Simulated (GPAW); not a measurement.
Records of electronic-structure calculations.

```cif
data_pt17co
_symmetry_space_group_name_H-M 'P 1'
_symmetry_Int_Tables_number 1
_cell_length_a 9.0000
_cell_length_b 9.0000
_cell_length_c 40.8000
_cell_angle_alpha 90.000
_cell_angle_beta 90.000
_cell_angle_gamma 90.000
_cell_volume 3304.80
loop_
_atom_site_label
_atom_site_type_symbol
_atom_site_fract_x
_atom_site_fract_y
_atom_site_fract_z
_atom_site_occupancy
Pt1 Pt 0.50000 0.50000 0.02941 1
Pt2 Pt 0.50000 0.50000 0.08824 1
Pt3 Pt 0.50000 0.50000 0.14706 1
Pt4 Pt 0.50000 0.50000 0.20588 1
Pt5 Pt 0.50000 0.50000 0.26471 1
Pt6 Pt 0.50000 0.50000 0.32353 1
Pt7 Pt 0.50000 0.50000 0.38235 1
Pt8 Pt 0.49993 0.50000 0.43980 1
Pt9 Pt 0.49268 0.50000 0.50000 1
C10 C 0.69413 0.50000 0.50000 1
O11 O 0.82418 0.50000 0.50000 1
Pt12 Pt 0.49993 0.50000 0.56020 1
Pt13 Pt 0.50000 0.50000 0.61765 1
Pt14 Pt 0.50000 0.50000 0.67647 1
Pt15 Pt 0.50000 0.50000 0.73529 1
Pt16 Pt 0.50000 0.50000 0.79412 1
Pt17 Pt 0.50000 0.50000 0.85294 1
Pt18 Pt 0.50000 0.50000 0.91176 1
Pt19 Pt 0.50000 0.50000 0.97059 1
_calc_subject 'Geometry or basis: what sets the conductance of a Pt chain with CO on top of one atom'
_calc_method 'GPAW LCAO, PAW setups; Landauer transmission from Green's functions with principal layers (ASE), zero bias (and 2 further levels or steps)'
_calc_program 'GPAW 26.7.0'
_calc_settings_of_one_run 'DZP basis, PBE, grid spacing 0.18 Å, smearing width 0.1 eV, energies (-2, 2, 0.025) eV, broadening 0.0001 eV, 1×1×2 SCF mesh, 10 k-points along the leads, period 12 Å, temperature 300 K, bias (0.1, 0.2, 0.5, 1, 1.5, 2) V'
_calc_cost '7 runs, 32 min in all on 1 thread of Arm Neoverse V2, shared host (the runs of this entry)'
_calc_notes 'The leads kept an estimated spacing and the cell its length, so the junction may be under some tension or compression. The geometry comes from the orbital basis, which tends to overbind, and kept the symmetry of the start, so a structure of lower symmetry may lie lower. The run had no spin polarisation, so a magnetic state, which chains and small molecules with open shells often have, wasn’t tested. Spin-orbit coupling is left out, which matters for the heavy atoms here. The currents use the zero-bias T(E) throughout, which holds only while the bias is small against the distance to the nearest feature.'
_calc_conductance '2.83 G₀'
_calc_transmission_at_the_fermi_level_mean_of_the_spins '2.84'
_calc_thermopower 'about 0 (under 1.5 μV/K)'
```

[Logs are printed without paths, hosts, clocks, repeated set-up lines and the standing remarks that a program may print on its own settings, such as how far it seeks lower states.]

[Hosts, paths, dates, database ids (printed as entryN), source tags and the programs' standing remarks are cut or masked in the printed files.]
